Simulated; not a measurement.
# InB2 (built on the sites of a database entry of YAl2): phonon inputs changed

Which inputs matter for the phonons of InB2 (built on the sites of a database entry of YAl2), and which break the run?

Program: an electronic-structure code. Level of theory: DFT PBEsol, scalar-relativistic, plane waves, norm-conserving pseudopotentials. Results are calculated unless marked as measured.

The structure was built from a prototype and need not be the compound's stable phase.

## Step 1: The structure

Symmetry: Fd-3m, No. 227, cubic system. The conventional cell has a = 6.593 Å, b = 6.593 Å, c = 6.593 Å, α = 90.00°, β = 90.00°, γ = 90.00°. Nearest to In lie 12 B at 2.73 Å and 4 In at 2.85 Å. Nearest to B lie 6 B at 2.33 Å and 6 In at 2.73 Å. Farther neighbours are not listed.

## Step 2: Modes at Γ

The cell comes from relaxations at this level that are not shown. The zone centre is the only wavevector solved here; it holds the modes that light can see, as far as symmetry allows. No field response is asked, since the mesh shows no gap.

input.yaml

```yaml
crystal:
  lattice:
    - [0.0, 3.296251107, 3.296251107]
    - [3.296251107, 0.0, 3.296251107]
    - [3.296251107, 3.296251107, 0.0]
  atoms:
    - { symbol: In, position: [0.75, 0.75, 0.75] }
    - { symbol: In, position: [0.5, 0.5, 0.5] }
    - { symbol: B, position: [0.125, 0.625, 0.125] }
    - { symbol: B, position: [0.125, 0.125, 0.625] }
    - { symbol: B, position: [0.625, 0.125, 0.125] }
    - { symbol: B, position: [0.125, 0.125, 0.125] }
kpoints:
  mp_grid: { grid: [12, 12, 12] }
hamiltonian:
  xc: pbesol
  pseudopotentials: { kind: nc }
scf:
  occupations: { method: methfessel_paxton, width: 0.2 }
output:
  eigenvalues: true
phonons:
  method: dfpt
```

Command:

```console
dft run input.yaml --threads 8 --pin off --max-ram 14336MiB --backend cpu --events-out ev --progress --plain --runs-dir out
```

Numbers of over 12 decimals in the logs are rounded to 6 here.

What it wrote:

```text
Engine: dft, x86_64-unknown-linux-gnu
Pseudopotentials: kind: nc
Pseudopotential: In, nc, valence charge 13, recommended cutoff 952.398519 eV (normal), In.nc.paw (PseudoDojo's, or run here from an input of PseudoDojo's: the run reads no file of this project's for it)
Pseudopotential: B, nc, valence charge 3, recommended cutoff 1034.032677 eV (normal), B.nc.paw (PseudoDojo's, or run here from an input of PseudoDojo's: the run reads no file of this project's for it)
Functional definition: PBEsol
  exchange = pbesol_x
  correlation = pbesol_c
Crystal: 6 atoms, lattice volume = 71.629 Å³
Basis set: ecut = 1034.032677 eV, 5329 PW (Γ), exchange–correlation on 120×120×120 points (8 copies of the dense FFT grid, shifted against one another)
Bands: 25, of which v1, the nominal top of the filled ones, is band 19 counted from 1 (18 counted from 0)
Symmetry: 48 space group operations
k-points: 476 of 1728 (irreducible under 2 space group operations, time reversal used)
Non-local potential: In, projectors of the file, l = 0: 2, l = 1: 2, l = 2: 2
Non-local potential: B, projectors of the file, l = 0: 2, l = 1: 2
Initial density: superposition of atomic densities (chi_scale 0.1, normalization cell, long waves kept (reshape's long-wave potential 0.00 eV rms))
Initial wavefunctions: pseudopotential atomic-orbital guess
Functional: x = pbesol(κ = 0.804, μ = 0.123457), c = pbesol(β = 0.046)
SCF iter   1: F=—  HF=-3918.016036 eV  |F-HF|=—  |Δ(HF+E_count)|=         —  Δρ=2.88e-2  dr2=1.57e0  ethr=3.10e-3  ⟨swp⟩=5.8  Hψ=48961  notcnv=0
preconditioner: auto → Kerker (q_TF=auto, 2.455 Å⁻¹)  [metal: Δε(μ)=0.037 eV  Ē_g=12.240 eV  σ=0.200 eV  W_gap=0.16  n_scr=14 (ndim 8)  ℏωp=27.0 eV  f_vac=0.000  D(μ)=2.15/eV (n_scr^D=14)]
SCF iter   2: F=—  HF=-3917.682546 eV  |F-HF|=—  |Δ(HF+E_count)|=   3.33e-1  S|Δr|=    0.00e0  Δρ=1.77e-2  dr2=5.43e-1  ethr=3.10e-3  ⟨swp⟩=1.4  Hψ=16064  notcnv=0  defer=2
SCF iter   3: F=—  HF=-3917.511547 eV  |F-HF|=—  |Δ(HF+E_count)|=   1.71e-1  S|Δr|=    0.00e0  Δρ=3.00e-3  dr2=3.90e-3  ethr=1.43e-3  ⟨swp⟩=2.3  Hψ=19210  notcnv=0  defer=2
SCF iter   4: F=—  HF=-3917.511506 eV  |F-HF|=—  |Δ(HF+E_count)|=   4.10e-5  S|Δr|=    0.00e0  Δρ=2.91e-4  dr2=5.47e-5  ethr=1.03e-5  ⟨swp⟩=2.7  Hψ=22234  notcnv=0  defer=45
SCF iter   5: F=—  HF=-3917.511516 eV  |F-HF|=—  |Δ(HF+E_count)|=   1.06e-5  S|Δr|=    0.00e0  Δρ=8.92e-5  dr2=2.32e-6  ethr=1.44e-7  ⟨swp⟩=3.9  Hψ=30863  notcnv=0  defer=45
SCF iter   6: F=—  HF=-3917.511402 eV  |F-HF|=—  |Δ(HF+E_count)|=   1.14e-4  S|Δr|=    0.00e0  Δρ=1.23e-5  dr2=7.80e-8  ethr=6.11e-9  ⟨swp⟩=2.6  Hψ=22824  notcnv=0  defer=381
SCF iter   7: F=—  HF=-3917.511402 eV  |F-HF|=—  |Δ(HF+E_count)|=   1.66e-8  S|Δr|=    0.00e0  Δρ=3.38e-6  dr2=5.32e-9  ethr=2.05e-10  ⟨swp⟩=3.6  Hψ=25171  notcnv=0  defer=381
SCF iter   8: F=—  HF=-3917.511402 eV  |F-HF|=—  |Δ(HF+E_count)|=   1.66e-9  S|Δr|=    0.00e0  Δρ=3.74e-7  dr2=9.68e-11  ethr=1.40e-11  ⟨swp⟩=2.2  Hψ=19659  notcnv=0  defer=381
SCF iter   9: F=-3917.511402 eV  HF=-3917.511402 eV  |F-HF|=1.36e-12  |Δ(HF+E_count)|=  2.73e-11  S|Δr|=    0.00e0  Δρ=5.78e-8  dr2=1.84e-12  ethr=1.00e-12  ⟨swp⟩=16.1  Hψ=92664  notcnv=0
SCF 1 converged in 9 iterations: F = -3917.511402 eV  dr2 = 1.84e-12
DFPT response loops at Γ: preconditioner auto → Kerker (q_TF=auto, 2.455 Å⁻¹) (partly filled bands, converged f_vac=0.000); β = 1.00, the filter's whole step (`scf.mixing.beta` (0.50) is not read by the response loops under this deck's `scf.mixing.preconditioner`; to damp them name `kerker` or `kerker_dos`, under which they read `scf.mixing.beta`, and type it under 1.00, their step now; both keys bind the ground state too); Broyden in place of MSR1
SCF converged after 9 iterations
Stability not checked: this state was not tested for a lower state beside it, because cold or Methfessel-Paxton smearing, or corrected tetrahedra, fill the levels in a way that the test cannot read (fill_not_monotonic; see scf.lower_state_search)
Free energy (F): -3917.511402 eV
Harris-Foulkes:  -3917.511402 eV  (|F-HF|=1.36e-12)
Internal energy: -3917.512925 eV  (E = F + TS)
E sigma→0 (E₀):  -3917.511783 eV
Entropy (-TS):   0.001523 eV (0.254 meV/atom)
Fermi energy:    12.565311 eV
--- Per-component energies (eV) ---
  E_band       = 81.405761
  E_kinetic    = 2465.253368
  E_local      = -2350.395023  (includes V_loc(G=0)·N_el)
  E_nonlocal   = -785.871153
  E_hartree    = 764.818915
  E_xc         = -1205.609321
  E_vxc        = -777.219324  (∫ρ·V_xc dr)
  E_ewald      = -2805.709711
  E_smearing   = 0.001523  (= −TS)
  E_closure    = 0.000000  (closes the sum)
  Σ components = -3917.511402   (vs F -3917.511402, Δ=0.00e0)
--- Band table (eV; the first three rows and the last of 476) ---
  k-point 0: bands = [... 15 lower, 9.2546, 9.2546, 9.2546, 9.5090, 11.5714, 11.5714, 13.4693, 13.4693, ... 2 higher]
  k-point 1: bands = [... 15 lower, 9.4957, 9.4957, 9.5497, 10.3582, 11.2140, 11.2140, 12.8645, 13.9658, ... 2 higher]
  k-point 2: bands = [... 15 lower, 9.7901, 9.7901, 9.9520, 10.7998, 10.7998, 11.6136, 12.3341, 14.9642, ... 2 higher]
  k-point 475: bands = [... 15 lower, 9.0528, 10.2536, 10.2536, 14.2939, 14.2939, 14.3657, 14.3657, 16.5689, ... 2 higher]
--- Phonons (Γ-DFPT): 2 representative perturbations + reference, on 476 of 1728 k-points (Σ response iterations 6) ---
  k mesh reduced under 2 symmetry operations, with k and −k counted as one. Each operation leaves every solved perturbation unchanged. A smaller set is not used because it would not reduce the number of displacements times k-points to solve
  ASR residual: 8.240e-5 → 0.000e0 eV/Å²; symmetrization residual: 1.827e-6 eV/Å²
  ASR residual per site (eV/Å²): 8.24e-5 8.24e-5 1.10e-5 1.10e-5 1.10e-5 1.10e-5
  Γ frequencies (cm⁻¹): -512.39 -512.39 -512.39 -503.10 -271.70 -271.70 0.00 0.00 0.00 157.62 157.62 157.62 208.68 208.68 208.68 230.20 230.20 230.20
  non-analytic LO–TO correction: not included (Born effective charges unavailable; polar crystals: no LO–TO splitting at Γ)
```

It took 65 s on 8 threads of Intel Xeon Platinum 8488C (Sapphire Rapids), shared host; peak memory 7.8 GiB.

The column dr2 measures how far the density is from self-consistency, as an energy; F and HF (Harris–Foulkes) agree once it is small.

Numbers from this step:

| Property | Result |
| --- | --- |
| volume per atom | 11.94 Å³ |
| gap on the k-mesh | 0 eV |
| sum-rule residual before enforcement | 8.24e-5 eV/Å² |
| point group | m-3m |
| highest optical mode at the zone centre (no LO-TO term) | 230.2 cm⁻¹ |
| lowest optical zone-centre mode | -512.4 cm⁻¹ |

Patterns of degenerate modes are one choice out of their space. Modes at Γ, with each element's share of the kinetic energy (negative means imaginary):

```tsv
mode	frequency (cm⁻¹)	symmetry	In %	B %
1	-512.4	T1u	1	99
2	-512.4	T1u	1	99
3	-512.4	T1u	1	99
4	-503.1	A2u	0	100
5	-271.7	Eu	0	100
6	-271.7	Eu	0	100
7	0.0	acoustic	84	16
8	0.0	acoustic	84	16
9	0.0	acoustic	84	16
10	157.6	T2g	100	0
11	157.6	T2g	100	0
12	157.6	T2g	100	0
13	208.7	T1u	15	85
14	208.7	T1u	15	85
15	208.7	T1u	15	85
16	230.2	T2u	0	100
17	230.2	T2u	0	100
18	230.2	T2u	0	100
```

Displacements in mode 1 (-512.4 cm⁻¹), the largest set to 1:
```
In1  0.00 -0.05  0.01
In2  0.00 -0.05  0.01
B3  -1.00  0.46 -0.85
B4   1.00  0.46 -0.85
B5  -0.56  0.02  0.71
B6   0.56  0.02  0.71
```

Displacements in mode 17 (230.2 cm⁻¹), the largest set to 1:
```
In1  0.00  0.00  0.00
In2  0.00  0.00  0.00
B3   0.01  0.16  0.15
B4  -0.01 -0.99 -1.00
B5   0.84  0.99 -0.15
B6  -0.84 -0.16  1.00
```

Before it was imposed, the acoustic sum rule was missed by 8.2e-5 eV/Å². Small misses are needed for a sound result but don't prove that mesh and cutoff are converged. The lowest optical mode is imaginary, 512.4i cm⁻¹, so the energy falls along it.

## Step 3: Test: a larger cell

The change under test: a larger cell. A larger cell should soften most modes. Against the base run the input also has a 2×2×2 q mesh and a cap on SCF iterations.

input.yaml, as its differences from that of step 2:

```diff
@@ -2,5 +2,5 @@
   lattice:
-    - [0.0, 3.296251107, 3.296251107]
-    - [3.296251107, 0.0, 3.296251107]
-    - [3.296251107, 3.296251107, 0.0]
+    - [0.0, 3.4940261734, 3.4940261734]
+    - [3.4940261734, 0.0, 3.4940261734]
+    - [3.4940261734, 3.4940261734, 0.0]
   atoms:
@@ -19,2 +19,3 @@
   occupations: { method: methfessel_paxton, width: 0.2 }
+  max_iter: 60
 output:
@@ -23 +24,8 @@
   method: dfpt
+  qmesh: [2, 2, 2]
+  temperatures: { t_max: 1000, t_step: 50 }
+  qpath:
+    path:
+      - [[0.0, 0.0, 0.0], [0.5, 0.0, 0.5], [0.625, 0.25, 0.625]]
+      - [[0.375, 0.375, 0.75], [0.0, 0.0, 0.0], [0.5, 0.5, 0.5], [0.5, 0.25, 0.75], [0.5, 0.0, 0.5]]
+    npoints: 10
```

What it wrote:

```text
Warning: phonons: the dynamical matrix that this run interpolates holds no multipole term above the dipole-dipole one, and a site of this crystal is no centre of inversion, so its interpolated transverse optical and acoustic branches and sound speeds can stay off near Gamma, and the density of states and the thermodynamics with them. What a run solves at a wave vector of phonons.qpoints, Gamma apart, where the deck admits one, is free of this, and under fd what a larger phonons.supercell samples
Engine: dft, x86_64-unknown-linux-gnu
Pseudopotentials: kind: nc
Pseudopotential: In, nc, valence charge 13, recommended cutoff 952.398519 eV (normal), In.nc.paw (PseudoDojo's, or run here from an input of PseudoDojo's: the run reads no file of this project's for it)
Pseudopotential: B, nc, valence charge 3, recommended cutoff 1034.032677 eV (normal), B.nc.paw (PseudoDojo's, or run here from an input of PseudoDojo's: the run reads no file of this project's for it)
Functional definition: PBEsol
  exchange = pbesol_x
  correlation = pbesol_c
Crystal: 6 atoms, lattice volume = 85.312 Å³
Basis set: ecut = 1034.032677 eV, 6375 PW (Γ), exchange–correlation on 120×120×120 points (8 copies of the dense FFT grid, shifted against one another)
Bands: 25, of which v1, the nominal top of the filled ones, is band 19 counted from 1 (18 counted from 0)
Symmetry: 48 space group operations
k-points: 72 of 1728
Non-local potential: In, projectors of the file, l = 0: 2, l = 1: 2, l = 2: 2
Non-local potential: B, projectors of the file, l = 0: 2, l = 1: 2
Initial density: superposition of atomic densities (chi_scale 0.1, normalization cell, long waves kept (reshape's long-wave potential 0.00 eV rms))
Initial wavefunctions: pseudopotential atomic-orbital guess
Functional: x = pbesol(κ = 0.804, μ = 0.123457), c = pbesol(β = 0.046)
SCF iter   1: F=—  HF=-3917.116278 eV  |F-HF|=—  |Δ(HF+E_count)|=         —  Δρ=2.03e-2  dr2=8.60e-1  ethr=3.10e-3  ⟨swp⟩=5.7  Hψ=7271  notcnv=0
preconditioner: auto → Kerker (q_TF=auto, 2.384 Å⁻¹)  [metal: Δε(μ)=0.043 eV  Ē_g=11.575 eV  σ=0.200 eV  W_gap=0.18  n_scr=14 (ndim 8)  ℏωp=24.8 eV  f_vac=0.000  D(μ)=1.82/eV (n_scr^D=14)]
SCF iter   2: F=—  HF=-3916.949741 eV  |F-HF|=—  |Δ(HF+E_count)|=   1.67e-1  S|Δr|=    0.00e0  Δρ=1.33e-2  dr2=3.29e-1  ethr=2.26e-3  ⟨swp⟩=1.0  Hψ=2377  notcnv=0  defer=2
SCF iter   3: F=—  HF=-3916.852078 eV  |F-HF|=—  |Δ(HF+E_count)|=   9.77e-2  S|Δr|=    0.00e0  Δρ=2.39e-3  dr2=3.15e-3  ethr=8.65e-4  ⟨swp⟩=9.3  Hψ=15543  notcnv=0
automatic band count: the SCF goes on with 31 bands, as 25 were too few: they end inside the smearing window of the response
SCF iter   4: F=—  HF=-3916.851585 eV  |F-HF|=—  |Δ(HF+E_count)|=   4.94e-4  S|Δr|=    0.00e0  Δρ=1.04e-3  dr2=6.27e-4  ethr=8.28e-6  ⟨swp⟩=2.1  Hψ=4215  notcnv=0
SCF iter   5: F=—  HF=-3916.851397 eV  |F-HF|=—  |Δ(HF+E_count)|=   1.87e-4  S|Δr|=    0.00e0  Δρ=1.68e-4  dr2=1.19e-5  ethr=1.65e-6  ⟨swp⟩=2.2  Hψ=3325  notcnv=0
SCF iter   6: F=—  HF=-3916.851407 eV  |F-HF|=—  |Δ(HF+E_count)|=   9.84e-6  S|Δr|=    0.00e0  Δρ=5.51e-5  dr2=1.77e-6  ethr=3.12e-8  ⟨swp⟩=3.7  Hψ=4836  notcnv=0
SCF iter   7: F=—  HF=-3916.851352 eV  |F-HF|=—  |Δ(HF+E_count)|=   5.50e-5  S|Δr|=    0.00e0  Δρ=1.86e-5  dr2=2.30e-7  ethr=4.67e-9  ⟨swp⟩=2.1  Hψ=3372  notcnv=0
SCF iter   8: F=—  HF=-3916.851352 eV  |F-HF|=—  |Δ(HF+E_count)|=   7.86e-8  S|Δr|=    0.00e0  Δρ=5.51e-6  dr2=1.87e-8  ethr=6.06e-10  ⟨swp⟩=2.1  Hψ=2926  notcnv=0
SCF iter   9: F=—  HF=-3916.851352 eV  |F-HF|=—  |Δ(HF+E_count)|=   6.59e-9  S|Δr|=    0.00e0  Δρ=7.43e-7  dr2=3.96e-10  ethr=4.92e-11  ⟨swp⟩=2.4  Hψ=3256  notcnv=0
SCF iter  10: F=—  HF=-3916.851352 eV  |F-HF|=—  |Δ(HF+E_count)|=  1.60e-10  S|Δr|=    0.00e0  Δρ=1.26e-7  dr2=1.03e-11  ethr=1.04e-12  ⟨swp⟩=3.6  Hψ=4397  notcnv=0
SCF iter  11: F=-3916.851352 eV  HF=-3916.851352 eV  |F-HF|=4.55e-13  |Δ(HF+E_count)|=    0.00e0  S|Δr|=    0.00e0  Δρ=1.02e-8  dr2=6.92e-14  ethr=1.00e-12  ⟨swp⟩=14.6  Hψ=15572  notcnv=0
SCF 1 converged in 11 iterations: F = -3916.851352 eV  dr2 = 6.92e-14
[...]
eigensolver tolerance schedule: the retry pair's looser diagonalisation over-reported the residual by 211264.01 of it (diagonalisation noise at an unbounded share of the residual, at the tolerance the schedule requests for it); recorded, not acted on — ethr = c·dr2/N_el stays at c = 1.0e-1
[...]
SCF 2 converged in 3 iterations: F = -3916.851352 eV  dr2 = 2.56e-12
phonons: the bands overlap, so this run is a metal and interpolates without the dipole-dipole term. If the crystal is really an insulator or semiconductor, its LO-TO splitting is missing
NSCF: frozen V_eff on 72 k-points
NSCF: frozen V_eff on 476 k-points
DFPT response loops at q = (0, 0, 0) (fractional): preconditioner auto → Kerker (q_TF=auto, 2.384 Å⁻¹) (partly filled bands, converged f_vac=0.000); β = 1.00, the filter's whole step (`scf.mixing.beta` (0.50) is not read by the response loops under this deck's `scf.mixing.preconditioner`; to damp them name `kerker` or `kerker_dos`, under which they read `scf.mixing.beta`, and type it under 1.00, their step now; both keys bind the ground state too); Broyden in place of MSR1
NSCF: frozen V_eff on 1736 k-points
DFPT response loops at q = (0, 0, -0.5) (fractional): mixed as the last ones told, above
phonons.qmesh, q = [0.0000, 0.0000, -0.5000]: its response loops start from zero, take more passes and end by a threshold: the memory limit or budget leaves too little room for the subspace of the ground state's own states beside the solves, or none could be made (phonons.method)
```

Wall time 4 min (8 threads); peak memory 11 GiB.

The run was cut off at the time limit after its SCF cycle had converged; no result of it is taken.

The program's message: “Warning: phonons: the dynam”

The fault put into the input: a cell 6 % too long on each side.

(Part 1 of 2 ends here.)

[Logs are printed without paths, hosts, clocks, repeated set-up lines and the standing remarks that a program may print on its own settings, such as how far it seeks lower states.]

[Hosts, paths, dates, database ids (printed as entryN), source tags and the programs' standing remarks are cut or masked in the printed files.]
